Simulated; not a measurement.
# Simulated STM of Co monolayer on Au(100), started ferromagnetic, part 2 of 2

Wanted: filled- and empty-state images of Co monolayer on Au(100), started ferromagnetic.

Plane-wave DFT, PBE, built-in PAW (the session's first sound run).

So far, work function, upper face (eV): step 2 (relaxing the slab) 4.21.

**3. Images and spectra (continued)**

Band density in the ca plane at fractional y = 0.000, with atoms of Au and Co within 0.2 Å of it.

Ten steps, logarithmic in the rise over the least value, from '0' (0.0 Å⁻³) to '9' (1.0 Å⁻³), each cell a mean:
```
00110000000001110000013687531000000000000000
00000000000000000000001233210000000000000000
00000000000000000000000011000000000000000000
00000000000000000001100000000000000000000000
00000001110000000012221000000000000000000000
00000011111000000022221000000000000000000000
00000000100000000011110000000000000000000000
00000000000000000001100000000000000000000000
00000000000000000000000122110000000000000000
00000000000001110000012465321000000000000000
00111000000011210000014799631000000000000000
```
Columns run along c (16.0 Å, from fractional 0.31 to 0.95 of the cell), rows up along a (4.1 Å). Atoms in or near the plane, at fractional coordinates: Au at (0.34, 0.00), Au at (0.42, 0.50), Au at (0.51, 0.00), Au at (0.59, 0.50), Co at (0.66, 0.00).

Band density in the ca plane at fractional y = 0.000, with atoms of Au and Co within 0.2 Å of it.

Ten steps, logarithmic in the rise over the least value, from '0' (0.0 Å⁻³) to '9' (4.1 Å⁻³), each cell a mean:
```
00110000000011110000013687521000000000000000
00000000000000000000001233210000000000000000
00000000000000000000000011110000000000000000
00000000000000000001110000000000000000000000
00000001110000000012221000000000000000000000
00000011210000000122221000000000000000000000
00000001110000000011110000000000000000000000
00000000000000000000000001100000000000000000
00000000000000000000001122210000000000000000
00110000000001110000002465421000000000000000
00111000000011210000013799521000000000000000
```
Columns run along c (16.0 Å, from fractional 0.31 to 0.95 of the cell), rows up along a (4.1 Å). Atoms in or near the plane, at fractional coordinates: Au at (0.34, 0.00), Au at (0.42, 0.50), Au at (0.51, 0.00), Au at (0.59, 0.50), Co at (0.66, 0.00).

By hand: a state at energy E under a flat barrier decays with κ = 0.512 √(barrier in eV) Å⁻¹. For the window at +0.2 V the mean barrier is 4.53 − (+0.10) = 4.43 eV, so κ = 1.08 Å⁻¹ for states at the zone centre; the fit gives 1.15 Å⁻¹. It is larger, as for states with momentum along the surface, which decay faster.

Over the biases and setpoints the corrugation runs from 0.015 to 0.17 Å.

**4. Varying the input**

A run with a changed input: it repeats the earlier run that gave the images with kpoints.mp_grid.grid from [14, 14, 1] to [4, 4, 1]; its output block differs too.

The input, input.yaml:

```yaml
crystal:
  lattice:
    - [4.08, 0.0, 0.0]
    - [0.0, 4.08, 0.0]
    - [0.0, 0.0, 25.07]
  atoms:
    - { symbol: Au, position: [0.0, 0.0, 0.3390506582] }
    - { symbol: Au, position: [0.5, 0.5, 0.3390506582] }
    - { symbol: Au, position: [0.0, 0.5, 0.4204228161] }
    - { symbol: Au, position: [0.5, 0.0, 0.4204228161] }
    - { symbol: Au, position: [0.0, 0.0, 0.5059636573] }
    - { symbol: Au, position: [0.5, 0.5, 0.5059636573] }
    - { symbol: Au, position: [0.0, 0.5, 0.5928142172] }
    - { symbol: Au, position: [0.5, 0.0, 0.5928142172] }
    - { symbol: Co, position: [0.0, 0.0, 0.6602538988], spin: 3.0 }
    - { symbol: Co, position: [0.5, 0.5, 0.6602538988], spin: 3.0 }
magnetization:
  spin_polarized: true
kpoints:
  mp_grid: { grid: [4, 4, 1] }
hamiltonian:
  xc: pbe
scf:
  occupations: { method: fermi_dirac, width: 0.05 }
  convergence: { dr2_threshold: 1.0e-09 }
  n_extra_bands: 22
efield:
  axis: 3
  dipole_correction: true
  ramp_position: 0.97
  ramp_width: 0.06
output:
  band_densities: [{ e_range: [-0.7, 0] }, { e_range: [0, 0.7] }]
  write_potential: true
  write_density: true
  volumetric_format: npy
```

Run with:

```
$ dft run input.yaml --threads 4 --pin off --max-ram 6144MiB --backend cpu --events-out ev --progress --plain --runs-dir out
```

Wall time 11 min (4 threads of Arm Neoverse V1, shared host); peak memory 2.4 GiB.

```tsv
quantity	this run	earlier run	difference
work function, upper face (eV)	4.269	4.531	-0.26
work function, lower face (eV)	5.208	5.038	0.17
dipole along the normal (e·Å)	0.08639	0.04658	0.040
total moment (μB)	4.190	3.860	0.33
decay constant at -0.7 V (Å⁻¹)	1.204	1.163	0.041
corrugation at -0.7 V, setpoint from 3.5 Å (Å)	0.03045	0.01473	0.016
corrugation at -0.7 V, setpoint from 3.5 Å, polarised tip (Å)	0.008280	0.01902	-0.011
decay constant at +0.7 V (Å⁻¹)	1.019	1.076	-0.057
corrugation at +0.7 V, setpoint from 3.5 Å (Å)	0.1069	0.09723	0.0096
```

What moves beyond 0.01 in its unit (for the dipole 0.5 % and 5e-5 e·Å, for corrugations under 0.1 Å a tenth of their size): dipole along the normal (+0.0398 e·Å), work function, upper face (-0.262 eV), work function, lower face (+0.17 eV), total moment (+0.329 μB) and decay constant at +0.7 V (-0.0573 Å⁻¹), among others.

The change shows in the results, which are not taken further.

**5. Varying the input**

An input spoilt on purpose, to show how the run answers: it repeats the earlier run that gave the images with efield.axis from 3 to 0, and scf.max_iter set to 50; its output block differs too.

Changes to input.yaml since step 4:

```diff
@@ -19,3 +19,3 @@
 kpoints:
-  mp_grid: { grid: [4, 4, 1] }
+  mp_grid: { grid: [14, 14, 1] }
 hamiltonian:
@@ -26,4 +26,5 @@
   n_extra_bands: 22
+  max_iter: 50
 efield:
-  axis: 3
+  axis: 0
   dipole_correction: true
```

Wall time 0.03 s (4 threads); peak memory 0.031 GiB.

The program refused the input before any cycle.

The program's message: “Error: invalid value for `efield.axis`: must be in [1, 3]; got 0”

The fault put into the input: an axis of 0, outside the range 1 to 3.

**6. Summary of results**

```json
{
  "work function": "4.53 eV",
  "filled states, sample bias -0.2 V, setpoint the mean density at 3.5 Å": "corrugation 0.11 Å, highest over Co",
  "filled states, sample bias -0.7 V, setpoint the mean density at 3.5 Å": "corrugation 0.015 Å, highest over Co",
  "filled states, sample bias -1.5 V, setpoint the mean density at 3.5 Å": "corrugation 0.017 Å, highest over Co",
  "empty states, sample bias +0.2 V, setpoint the mean density at 3.5 Å": "corrugation 0.17 Å, highest over Co",
  "empty states, sample bias +0.7 V, setpoint the mean density at 3.5 Å": "corrugation 0.097 Å, highest over Co",
  "empty states, sample bias +1.5 V, setpoint the mean density at 3.5 Å": "corrugation 0.074 Å, highest over Co"
}
```

In words: The bright spots lie over Co in the filled states and over Co in the empty states, with corrugations from 0.015 to 0.17 Å. Between 3 and 5 Å the density falls as exp(−2κz) with κ from 1.01 to 1.18 Å⁻¹, so the current drops by a factor of 7.6 to 11 per ångström. A spin-polarised tip changes the corrugation; over all biases run the largest change is from 0.17 to 0.13 Å. The Tersoff-Hamann model takes an s-wave tip and leaves out forces between tip and sample. The in-plane cell was held at the value typed in, not relaxed. The magnetic order is the one reached from the typed start; other orders were not compared. Spin-orbit coupling is left out, which matters for the bands of elements this heavy.

[Logs are printed without paths, hosts, clocks, repeated set-up lines and the standing remarks that a program may print on its own settings, such as how far it seeks lower states.]

[Hosts, paths, dates, database ids (printed as entryN), source tags and the programs' standing remarks are cut or masked in the printed files.]
